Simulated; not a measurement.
# What other settings do to the phonons of GeCl2 (model cell, started as fluorite)

Wanted: the effect of changed and faulty phonon settings on GeCl2 (model cell, started as fluorite).

Main program and level: unnamed code; DFT PBEsol, scalar-relativistic, plane waves, PAW.

The structure was built from a prototype and need not be the compound's stable phase.

## 1. Starting point

It takes space group Fm-3m (No. 225, cubic). The conventional cell has a = 6.490 Å, b = 6.490 Å, c = 6.490 Å, α = 90.00°, β = 90.00°, γ = 90.00°. Nearest to Ge lie 8 Cl at 2.81 Å. Nearest to Cl lie 4 Ge at 2.81 Å. Farther neighbours and most contacts between anions are not listed.

As a file:

```cif
data_structure
_symmetry_space_group_name_H-M 'P 1'
_symmetry_Int_Tables_number 1
_cell_length_a 4.5890
_cell_length_b 4.5890
_cell_length_c 4.5890
_cell_angle_alpha 60.000
_cell_angle_beta 60.000
_cell_angle_gamma 60.000
_cell_volume 68.34
loop_
_atom_site_label
_atom_site_type_symbol
_atom_site_fract_x
_atom_site_fract_y
_atom_site_fract_z
_atom_site_occupancy
Ge1 Ge 0.00000 0.00000 0.00000 1
Cl2 Cl 0.25000 0.25000 0.25000 1
Cl3 Cl 0.75000 0.75000 0.75000 1
```

## 2. Zone-centre response

The cell comes from relaxations at this level that are not shown. The zone centre comes first: it holds the modes that light can see, as far as symmetry allows. The response to a homogeneous field gives the Born charges and the dielectric tensor, and its change with displacement the Raman tensors.

Input file input.yaml:

```yaml
crystal:
  lattice:
    - [0.0, 3.2449479433, 3.2449479433]
    - [3.2449479433, 0.0, 3.2449479433]
    - [3.2449479433, 3.2449479433, 0.0]
  atoms:
    - { symbol: Ge, position: [0.0, 0.0, 0.0] }
    - { symbol: Cl, position: [0.25, 0.25, 0.25] }
    - { symbol: Cl, position: [0.75, 0.75, 0.75] }
kpoints:
  mp_grid: { grid: [8, 8, 8] }
hamiltonian:
  xc: pbesol
scf:
  occupations: { method: fixed }
output:
  eigenvalues: true
phonons:
  method: dfpt
  dielectric: true
  rigid_motions: translations
  raman: true
```

Launch:

```bash
dft run input.yaml --threads 4 --pin off --max-ram 7168MiB --backend cpu --events-out ev --progress --plain --runs-dir out
```

Numbers of over 12 decimals in the logs are rounded to 6 here.

What it wrote:

```text
Engine: dft, aarch64-unknown-linux-gnu
Pseudopotentials: kind: paw
Pseudopotential: Ge, paw, valence charge 14, recommended cutoff 420 eV (normal), Ge.paw
Pseudopotential: Cl, paw, valence charge 7, recommended cutoff 420 eV (normal), Cl.paw
Functional definition: PBEsol
  exchange = pbesol_x
  correlation = pbesol_c
Crystal: 3 atoms, lattice volume = 68.337 Å³
Basis set: ecut = 420 eV, 1363 PW (Γ), exchange–correlation on 64×64×64 points (8 copies of the dense FFT grid, shifted against one another)
Bands: 18, of which v1, the nominal top of the filled ones, is band 14 counted from 1 (13 counted from 0)
Symmetry: 48 space group operations
k-points: 95 of 512 (irreducible under 4 space group operations, time reversal used)
Non-local potential: Ge, projectors of the file, l = 0: 2, l = 1: 2, l = 2: 3, l = 3: 1
Non-local potential: Cl, projectors of the file, l = 0: 2, l = 1: 2, l = 2: 2
PAW form: soft (Blöchl's): semilocal exchange-correlation on the pseudo side does not see the compensation charge
PAW frozen core: Ge, regenerated for the run's functional, and the local potential with it (the file was generated under x = pbe(κ = 0.804, μ = 0.219515), c = pbe(β = 0.066725))
PAW frozen core: Cl, regenerated for the run's functional, and the local potential with it (the file was generated under x = pbe(κ = 0.804, μ = 0.219515), c = pbe(β = 0.066725))
PAW one-centre angular grid: Ge, 590 points (default); XC on 64 Gauss nodes
PAW one-centre angular grid: Cl, 110 points (default); XC on 64 Gauss nodes
Initial density: superposition of atomic densities (neutral atoms: chi_scale 0, normalization atom), corrected by the library's trained network
Initial wavefunctions: pseudopotential atomic-orbital guess
Functional: x = pbesol(κ = 0.804, μ = 0.123457), c = pbesol(β = 0.046)
SCF iter   1: F=—  HF=-6377.050453 eV  |F-HF|=—  |Δ(HF+E_count)|=         —  Δρ=4.13e-3  dr2=1.75e-2  ethr=1.77e-3  ⟨swp⟩=4.1  Hψ=7100  notcnv=0  defer=95
preconditioner: auto → none  [insulator: Δε(μ)=2.342 eV  Ē_g=17.037 eV  n_scr=14 (ndim 8)  ℏωp=23.8 eV  f_vac=0.084  ε∞_Penn≈2.9]
SCF iter   2: F=—  HF=-6377.044646 eV  |F-HF|=—  |Δ(HF+E_count)|=   5.81e-3  Δρ=1.37e-3  dr2=1.33e-3  ethr=6.25e-5  ⟨swp⟩=2.2  Hψ=3467  notcnv=0  defer=172
SCF iter   3: F=—  HF=-6377.044469 eV  |F-HF|=—  |Δ(HF+E_count)|=   1.78e-4  Δρ=6.40e-4  dr2=1.55e-4  ethr=4.75e-6  ⟨swp⟩=3.0  Hψ=3241  notcnv=0  defer=179
SCF iter   4: F=—  HF=-6377.044608 eV  |F-HF|=—  |Δ(HF+E_count)|=   1.40e-4  Δρ=1.68e-4  dr2=1.15e-5  ethr=5.54e-7  ⟨swp⟩=2.2  Hψ=2539  notcnv=0  defer=115
SCF iter   5: F=—  HF=-6377.044624 eV  |F-HF|=—  |Δ(HF+E_count)|=   1.58e-5  Δρ=2.05e-5  dr2=1.48e-7  ethr=4.11e-8  ⟨swp⟩=2.0  Hψ=2991  notcnv=0  defer=79
SCF iter   6: F=—  HF=-6377.044625 eV  |F-HF|=—  |Δ(HF+E_count)|=   1.42e-6  Δρ=3.40e-6  dr2=5.97e-9  ethr=5.29e-10  ⟨swp⟩=2.0  Hψ=2533  notcnv=0
SCF iter   7: F=-6377.044625 eV  HF=-6377.044625 eV  |F-HF|=5.02e-10  |Δ(HF+E_count)|=   4.96e-8  Δρ=2.78e-7  dr2=6.37e-11  ethr=1.00e-12  ⟨swp⟩=7.1  Hψ=11287  notcnv=0
SCF 1 converged in 7 iterations: F = -6377.044625 eV  dr2 = 6.37e-11
  greatest PAW one-centre occupation: 0.998 electrons in one spin orbital (limit 2), on the Ge atom at site 0 (counted from 0), in its partial waves of l = 2
DFPT response loops at Γ: preconditioner auto → none (the input reference at scf.mixing.eps_inf says where Resta's filter doesn't serve); β = 0.50; Broyden in place of MSR1
── the response to a field inside a basis, on 8×8×8 k-points: an SCF that follows is theirs, and a resumed run solves both again ──
Bands: 15, of which v1, the nominal top of the filled ones, is band 14 counted from 1 (13 counted from 0)
k-points: 60
Initial density: handed on by an earlier stage of this run
Initial wavefunctions: pseudopotential atomic-orbital guess (no wavefunctions were taken with the density)
Eigensolver: Dense (60 Hₖ)
SCF iter   1: F=—  HF=-6377.040025 eV  |F-HF|=—  |Δ(HF+E_count)|=         —  Δρ=1.12e-4  dr2=1.85e-6  ethr=1.00e-1
preconditioner: auto → none  [insulator: Δε(μ)=2.500 eV  Ē_g=15.548 eV  n_scr=14 (ndim 8)  ℏωp=23.8 eV  f_vac=0.077  ε∞_Penn≈3.3]
SCF iter   2: F=—  HF=-6377.040024 eV  |F-HF|=—  |Δ(HF+E_count)|=   6.14e-7  Δρ=7.39e-5  dr2=1.26e-6  ethr=6.62e-9
SCF iter   3: F=—  HF=-6377.040025 eV  |F-HF|=—  |Δ(HF+E_count)|=   4.98e-7  Δρ=1.84e-5  dr2=1.44e-7  ethr=4.49e-9
SCF iter   4: F=—  HF=-6377.040025 eV  |F-HF|=—  |Δ(HF+E_count)|=   3.49e-8  Δρ=4.83e-6  dr2=2.10e-8  ethr=5.15e-10
SCF iter   5: F=—  HF=-6377.040025 eV  |F-HF|=—  |Δ(HF+E_count)|=   4.38e-9  Δρ=1.11e-6  dr2=5.40e-10  ethr=7.48e-11
SCF iter   6: F=-6377.040025 eV  HF=-6377.040025 eV  |F-HF|=3.64e-12  |Δ(HF+E_count)|=  6.91e-11  Δρ=1.45e-7  dr2=8.47e-12  ethr=1.93e-12
SCF 1 converged in 6 iterations: F = -6377.040025 eV  dr2 = 8.47e-12
DFPT response loops at Γ: mixed as the last ones told, above
DFPT response loops at Γ: mixed as the last ones told, above
SCF converged after 7 iterations
Free energy (F): -6377.044625 eV
Harris-Foulkes:  -6377.044625 eV  (|F-HF|=5.02e-10)
Internal energy: -6377.044625 eV  (E = F + TS)
E sigma→0 (E₀):  -6377.044625 eV
Fermi energy:    4.340528 eV
--- Per-component energies (eV) ---
  E_band       = -213.437741
  E_kinetic    = 428.962932
  E_local      = -3035.208546  (includes V_loc(G=0)·N_el)
  E_nonlocal   = 470.652622
  E_hartree    = 1259.978244
  E_xc         = -285.711168
  E_vxc        = -305.593112  (∫ρ·V_xc dr)
  E_paw        = -3254.170457  (= ΣΔE_a)
  E_vpaw       = -292.208494  (= ΣTr[D̂ρ^β])
  E_aug_tail   = 0.000428  (compensation charges beyond the density's cutoff)
  E_ewald      = -1962.623480
  E_core_change = 1.074800  (= ΣΔE_core)
  E_smearing   = -0.000000  (= −TS)
  E_closure    = 0.000000  (closes the sum)
  Σ components = -6377.044625   (vs F -6377.044625, Δ=0.00e0)
--- Band table (eV; the first three rows and the last of 95) ---
  k-point 0: bands = [... 10 lower, 1.4563, 2.7795, 2.7795, 2.7795, 7.0216, 7.0216, 7.0216, 12.2606]
  k-point 1: bands = [... 10 lower, 1.4375, 2.6941, 2.6941, 3.2715, 7.1423, 7.2034, 7.2034, 12.5207]
  k-point 2: bands = [... 10 lower, 1.4080, 2.4796, 2.4796, 3.9132, 7.6927, 7.6927, 7.7331, 13.1713]
  k-point 94: bands = [... 10 lower, 1.5718, 3.5171, 3.8201, 3.9084, 8.7548, 8.7548, 8.8533, 12.2713]
--- Phonons (Γ-DFPT): 2 representative perturbations + reference, on 95 of 512 k-points (Σ response iterations 7) ---
  k mesh reduced under 4 symmetry operations, with k and −k counted as one. Each operation leaves every solved perturbation unchanged. A smaller set is not considered because the run solves the response to a homogeneous field
  ASR residual: 7.085e-5 → 0.000e0 eV/Å²; symmetrization residual: 3.339e-6 eV/Å²
  ASR residual per site (eV/Å²): 7.08e-5 1.95e-5 1.95e-5
  Γ frequencies (cm⁻¹): -57.92 -57.92 -57.92 0.00 0.00 0.00 197.67 197.67 197.67
  ε∞ (high-frequency dielectric tensor):
        6.169682     0.000000    -0.000000
        0.000000     6.169682     0.000000
       -0.000000     0.000000     6.169682
  softest optical mode at Γ: -57.92 cm⁻¹; the repairs (sum rule, projections) moved no ω² at Γ by more than (0.70 cm⁻¹)²
  Born effective charges Z* (e; rows j = field, columns β = displacement):
    site 0:
         4.06172   -0.00000   -0.00000
        -0.00000    4.06172   -0.00000
        -0.00000   -0.00000    4.06172
    site 1:
        -2.03086    0.00000    0.00000
        -0.00000   -2.03086   -0.00000
        -0.00000   -0.00000   -2.03086
    site 2:
        -2.03086    0.00000   -0.00000
         0.00000   -2.03086    0.00000
         0.00000    0.00000   -2.03086
  Z* charge neutrality: 8.992e-4 e pre-enforcement
  solved inside a basis spanned on kpoints, on 8×8×8 k-points transformed towards the longest dipole: ε∞ is read to err by 1.6e-2, Z* by 1.5e-2 e (field_mesh: kpoints solves on kpoints); Z* is corrected for what the basis lacks
  Raman tensors (in the event stream and the table raman_tensors.tsv): an entry may err by 2.7e-2 Å², one of the second-order susceptibility by 2.0e-19 pm/V (basis, points and sum rule); their sum over the sites missed zero by 1.776e-15 Å² ahead of its enforcement
  optical modes at Γ without the LO–TO term, one row a degenerate level:
      ω (cm⁻¹)  modes    IR ((D/Å)²/amu)  static Raman (Å⁴/amu)  depolarisation
        -57.92      3            31.8262                 0.0000               —
        197.67      3             0.0000               210.9639           0.750
  optical modes at Γ + LO–TO along q̂ = [1.0000, 0.0000, 0.0000]:
      ω (cm⁻¹)  modes    IR ((D/Å)²/amu)  static Raman (Å⁴/amu)  depolarisation
        -57.92      2            21.2174                 0.0000               —
        197.67      3             0.0000               210.9639           0.750
        224.30      1            10.6087                 0.0000               —
  optical modes at Γ + LO–TO along q̂ = [0.0000, 1.0000, 0.0000]:
      ω (cm⁻¹)  modes    IR ((D/Å)²/amu)  static Raman (Å⁴/amu)  depolarisation
        -57.92      2            21.2174                 0.0000               —
        197.67      3             0.0000               210.9639           0.750
        224.30      1            10.6087                 0.0000               —
  optical modes at Γ + LO–TO along q̂ = [0.0000, 0.0000, 1.0000]:
      ω (cm⁻¹)  modes    IR ((D/Å)²/amu)  static Raman (Å⁴/amu)  depolarisation
        -57.92      2            21.2174                 0.0000               —
        197.67      3             0.0000               210.9639           0.750
        224.30      1            10.6087                 0.0000               —
```

Elapsed: 85 s, on 4 threads of Arm Neoverse V2, shared host; peak memory 1 GiB.

Numbers from this step:

```
gap on the k-mesh                                       : 2.408 eV
volume per atom                                         : 22.78 Å³
sum-rule residual before enforcement                    : 7.08e-5 eV/Å²
miss of the charge sum rule                             : 8.99e-4 e
estimated error of the dielectric tensor                : 0.01625
estimated error of the Born charges                     : 0.01492 e
point group                                             : m-3m
highest optical mode at the zone centre (no LO-TO term) : 197.7 cm⁻¹
lowest optical zone-centre mode                         : -57.92 cm⁻¹
mean high-frequency dielectric constant                 : 6.170
largest Born charge (third of the trace)                : 4.062 e
top of the zone-centre spectrum with the field          : 224.3 cm⁻¹
```

Without the LO-TO term. Patterns of degenerate modes are one choice out of their space. The modes at Γ (shares of kinetic energy by element, %) (negative means imaginary):

```csv
mode,frequency (cm⁻¹),symmetry,Ge %,Cl %
1,-57.9,T1u,49,51
2,-57.9,T1u,49,51
3,-57.9,T1u,49,51
4,0.0,acoustic,51,49
5,0.0,acoustic,51,49
6,0.0,acoustic,51,49
7,197.7,T2g,0,100
8,197.7,T2g,0,100
9,197.7,T2g,0,100
```

Displacements in mode 1 (-57.9 cm⁻¹), the largest set to 1:
```
Ge1  0.00 -0.42  0.98
Cl2  0.00  0.43 -1.00
Cl3  0.00  0.43 -1.00
```

Displacements in mode 8 (197.7 cm⁻¹), the largest set to 1:
```
Ge1  0.00  0.00  0.00
Cl2  0.00  0.00  1.00
Cl3  0.00  0.00 -1.00
```

Before it was imposed, the acoustic sum rule was missed by 7.1e-5 eV/Å² and the charge sum rule by 9.0e-4 e. Small misses are needed for a sound result but don't prove that mesh and cutoff are converged. The lowest optical mode is imaginary, 57.9i cm⁻¹, so the energy falls along it.

## 3. Phonons on a q mesh

Stability and thermal properties need the whole zone. Linear response on a 4×4×4 q mesh gives force constants as far as a supercell of that size would, and the tensors from the zone-centre run are typed in so that the long-range dipole term is interpolated apart.

input.yaml, the sections that differ from step 2:

```yaml
phonons:
  method: dfpt
  qmesh: [4, 4, 4]
  temperatures: { t_max: 1000, t_step: 50 }
  qpath:
    path:
      - [[0.0, 0.0, 0.0], [0.5, 0.0, 0.5], [0.625, 0.25, 0.625]]
      - [[0.375, 0.375, 0.75], [0.0, 0.0, 0.0], [0.5, 0.5, 0.5], [0.5, 0.25, 0.75], [0.5, 0.0, 0.5]]
    npoints: 10
  non_analytic_term:
    high_frequency_dielectric_tensor: [[6.1697, 0.0, 0.0], [0.0, 6.1697, 0.0], [0.0, 0.0, 6.1697]]
    born_effective_charges:
      - { species: Ge, tensor: [[4.0617, 0.0, 0.0], [0.0, 4.0617, 0.0], [0.0, 0.0, 4.0617]] }
      - { species: Cl, tensor: [[-2.0309, 0.0, 0.0], [0.0, -2.0309, 0.0], [0.0, 0.0, -2.0309]] }
      - { species: Cl, tensor: [[-2.0309, 0.0, 0.0], [0.0, -2.0309, 0.0], [0.0, 0.0, -2.0309]] }
    source: "zone-centre run at this cell"
# crystal, kpoints, hamiltonian, scf, output: as in step 2
```

What it wrote:

```text
Warning: phonons: the dynamical matrix that this run interpolates holds no multipole term above the dipole-dipole one, and a site of this crystal is no centre of inversion, so its interpolated transverse optical and acoustic branches and sound speeds can stay off near Gamma, and the density of states and the thermodynamics with them. What a run solves at a wave vector of phonons.qpoints, Gamma apart, where the deck admits one, is free of this, and under fd what a larger phonons.supercell samples
[...]
Crystal: 3 atoms, lattice volume = 68.337 Å³
Basis set: ecut = 420 eV, 1363 PW (Γ), exchange–correlation on 64×64×64 points (8 copies of the dense FFT grid, shifted against one another)
Bands: 18, of which v1, the nominal top of the filled ones, is band 14 counted from 1 (13 counted from 0)
Symmetry: 48 space group operations
k-points: 29 of 512
[...]
SCF iter   1: F=—  HF=-6377.050437 eV  |F-HF|=—  |Δ(HF+E_count)|=         —  Δρ=4.15e-3  dr2=1.77e-2  ethr=1.77e-3  ⟨swp⟩=4.2  Hψ=2157  notcnv=0  defer=30
[...]
SCF iter   8: F=-6377.044625 eV  HF=-6377.044625 eV  |F-HF|=3.64e-12  |Δ(HF+E_count)|=  6.67e-10  Δρ=2.87e-8  dr2=6.65e-13  ethr=1.00e-12  ⟨swp⟩=9.2  Hψ=3124  notcnv=0
SCF 1 converged in 8 iterations: F = -6377.044625 eV  dr2 = 6.65e-13
  Residual-converged pass: ⟨swp⟩=1.1  Hψ=641  notcnv=0  max |occ|·‖R‖ = 6.9e-9 eV (tolerance 1.0e-8 eV)  dr2=6.65e-13  dr2_onsite=9.24e-14  max |Δocc| = 0.0e0
[...]
NSCF: frozen V_eff on 29 k-points
[...]
DFPT response loops at q = (0, 0, 0) (fractional): preconditioner auto → none (the input reference at scf.mixing.eps_inf says where Resta's filter doesn't serve); β = 0.50; Broyden in place of MSR1
[...]
SCF converged after 8 iterations
Free energy (F): -6377.044625 eV
[...]
Internal energy: -6377.044625 eV  (E = F + TS)
E sigma→0 (E₀):  -6377.044625 eV
Fermi energy:    4.340526 eV
[...]
--- Band table (eV; the first three rows and the last of 29) ---
  k-point 0: bands = [... 10 lower, 1.4563, 2.7795, 2.7795, 2.7795, 7.0216, 7.0216, 7.0216, 12.2606]
  k-point 1: bands = [... 10 lower, 1.4375, 2.6941, 2.6941, 3.2715, 7.1423, 7.2034, 7.2034, 12.5207]
  k-point 2: bands = [... 10 lower, 1.4080, 2.4796, 2.4796, 3.9132, 7.6927, 7.6927, 7.7331, 13.1713]
  k-point 28: bands = [... 10 lower, 1.5718, 3.5171, 3.8201, 3.9084, 8.7548, 8.7548, 8.8533, 12.2713]
--- Phonons (Γ-DFPT): 2 representative perturbations + reference (Σ response iterations 7) ---
  ASR residual: 3.256e-5 → 0.000e0 eV/Å²; symmetrization residual: 2.572e-6 eV/Å²
  ASR residual per site (eV/Å²): 1.89e-5 3.26e-5 3.26e-5
  Γ frequencies (cm⁻¹): -57.92 -57.92 -57.92 0.00 0.00 0.00 197.67 197.67 197.67
--- Phonons (arbitrary-q DFPT): 8 irreducible q on the 4×4×4 mesh ---
  q = [0.0000, 0.0000, 0.0000] (star 1, of the zone-centre solve; hermiticity 1.94e-6, symmetrization 5.32e-12): -57.92 -57.92 -57.92 -0.00 0.00 0.00 197.67 197.67 197.67
  q = [0.0000, 0.0000, 0.2500] (star 8, 2 solved perturbations on 288 of 512 k-point pairs; hermiticity 7.99e-7, symmetrization 5.76e-12): -62.03 -62.03 70.59 70.59 79.02 172.61 184.74 184.74 209.42
[...]
q = [0.0000, 0.2500, 0.2500] (star 6, 4 solved perturbations in 528 linear systems a pass and spin channel, the states on 164 of 512 k-point pairs; hermiticity 6.01e-7, symmetrization 7.70e-13): -78.61 -78.61 28.10 28.10 123.14 143.31 185.60 185.60 228.26
[...]
sum rule: each row above includes the acoustic sum rule's correction from the zone centre's row sums; it moved no ω² by more than (0.50 cm⁻¹)²
  mesh force constants: q→R imaginary residual 9.32e-18; ASR residual 3.256e-5 → 0.000e0 eV/Å²; symmetrization residual 3.109e-15 eV/Å²
  interpolated dispersion: 63 rows × 9 modes
  density of states and harmonic sums: on the 20×20×20 q-mesh, interpolated from the force constants of a 4×4×4 supercell (with the dipole–dipole term of supplied tensors)
  largest difference from the sums on the solved wave vectors: F 1.41e-2 eV, S 1.89e-5 and C_V 4.75e-6 eV/K
  zero-point energy: 0.057841 eV/cell   skipped modes (ω ≤ 0): 534, of them read as no rigid motion or as one in doubt: 531 (2.054e0 modes/cell left out, lowest -82.60 cm⁻¹)   left out of the sums: 2.28e-1 of the cell's modes: C_V's classical limit lies that fraction below 3 k_B per atom; for a crystal, a wire or a layer, F and S can be off by more, and a phonons.interpolated_qmesh denser along its periods is the remedy for the sampling
```

The job ended after 2.1 min (4 threads; peak memory 1.6 GiB; 8.1 min of CPU time).

Numbers from this step:

| Property | Result |
| --- | --- |
| sum-rule residual before enforcement | 3.26e-5 eV/Å² |
| lowest frequency on the path | -82.60 cm⁻¹ |
| highest frequency on the path or at a solved wavevector | 233.7 cm⁻¹ |
| lowest mode on the q mesh (acoustic modes at Γ apart) | -78.61 cm⁻¹ |

Frequencies (cm⁻¹) solved at each irreducible wavevector; negative means imaginary. Frequencies by wavevector, by row:

```csv
q in reciprocal lattice units,star,mode 1,mode 2,mode 3,mode 4,mode 5,mode 6,mode 7,mode 8,mode 9
0 0 0,1,-57.9,-57.9,-57.9,0,0,0,197.7,197.7,197.7
0 0 0.25,8,-62,-62,70.6,70.6,79,172.6,184.7,184.7,209.4
0 0 -0.5,4,-72.2,-72.2,87.7,112.2,112.2,162.7,164.9,164.9,187.2
0 0.25 0.25,6,-78.6,-78.6,28.1,28.1,123.1,143.3,185.6,185.6,228.3
0 0.25 -0.5,24,-76.2,-61.8,59.7,85.8,88,138.9,165.7,173.7,220.8
0 0.25 -0.25,12,-76.4,-64.4,47.1,106.3,126.9,134,153,182.2,213.3
0 -0.5 -0.5,3,-78.3,-78.3,-61,44.5,44.5,166.2,167.3,167.3,233.7
0.25 -0.5 -0.25,6,-73.4,-37.4,19.9,87.7,87.7,137,137,180.5,227.7
```

Symmetry leaves 8 wavevectors to solve. The lowest mode among them, the acoustic zeros apart, lies at q = (0, 0.25, 0.25) and is imaginary, 78.6i cm⁻¹, so the energy falls along it. Between them the interpolated path dips to 83i cm⁻¹.

## 4. Test: a path without a q mesh

The change under test: a path without a q mesh. Against the base run the input also has no typed dielectric and Born tensors and a cap on SCF iterations.

input.yaml, the sections that differ from step 3:

```yaml
scf:
  occupations: { method: fixed }
  max_iter: 90
phonons:
  method: dfpt
  qpath: { path: [[0, 0, 0], [0.5, 0, 0]], npoints: 10 }
# crystal, kpoints, hamiltonian, output: as in step 3
```

What it wrote:

```text
Error: invalid value for `phonons.qpath`: set with method: dfpt but no qmesh — the dispersion is interpolated from the force constants that qmesh's solves give; without qmesh the run has at most the zone centre's force constants, and it interpolates nothing from them; set qmesh ([4, 4, 4], say), the mesh of wave vectors that is solved, alongside qpath
```

Elapsed: 0.02 s, on 4 threads; peak memory 0.031 GiB.

The input was rejected at the start.

The program's message: “Error: invalid value for `phonons.qpath`: set with method: dfpt but no qmesh — the dispersion is interpolated from the force constants that qmesh's solves give; without qmesh the run has at most the z …”

The fault put into the input: a path without a q mesh.

[end of part 1 of 2]

[Logs are printed without paths, hosts, clocks, repeated set-up lines and the standing remarks that a program may print on its own settings, such as how far it seeks lower states.]

[Hosts, paths, dates, database ids (printed as entryN), source tags and the programs' standing remarks are cut or masked in the printed files.]
